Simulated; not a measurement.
# Calculated records

**Phonons of TaInCu in the AlB2 type**

Symmetry: P-6m2, No. 187, hexagonal system. The conventional cell has a = 4.388 Å, b = 4.388 Å, c = 2.983 Å, α = 90.00°, β = 90.00°, γ = 120.00°. Nearest to Ta lie 6 In at 2.94 Å and 6 Cu at 2.94 Å and 2 Ta at 2.98 Å. In has 3 Cu at 2.53 Å and 6 Ta at 2.94 Å and 2 In at 2.98 Å nearest. Nearest to Cu lie 3 In at 2.53 Å and 6 Ta at 2.94 Å and 2 Cu at 2.98 Å. Farther neighbours are not listed.

| Quantity | Value |
| --- | --- |
| method | DFT PBEsol, scalar-relativistic, plane waves, PAW; PAW set soft_1 |
| program | unnamed code |
| settings of one run | cutoff 420 eV, 6×6×8 k-mesh, Methfessel-Paxton occupations, smearing width 0.2 eV, 3×3×2 q-mesh, PAW set soft 1 |
| cost | 7 runs, 5 min in all on 4 threads of Intel Xeon Platinum 8559C (Emerald Rapids), shared host (the runs of this entry) |
| notes | The structure was built from a prototype and need not be the compound’s stable phase. The program’s warnings: vibrations at or below zero. No spin–orbit coupling, which matters for Ta. The structure is a hand-built model. The structure was built by hand as an ordered model, and its stability against other phases was not tested. |
| phonon run of the rows without a label of their own | PBEsol, q 3×3×2, k 6×6×8 |
| softest mode on the q mesh | -76 cm⁻¹ at q = (-0.333, 0, 0.5) |
| highest frequency, solved or plainly interpolated | 247 cm⁻¹ |

The lattice is dynamically unstable at this level: a mode at q = (-0.333, 0, 0.5) is imaginary, 76i cm⁻¹, so no harmonic coupling constant or resistivity is defined for this structure. These meshes are coarse, and single modes of a metal can move by tens of cm⁻¹ with the k mesh. Spin–orbit coupling, left out here, matters for Ta.

[Hosts, paths, dates, database ids (printed as entryN), source tags and the programs' standing remarks are cut or masked in the printed files.]
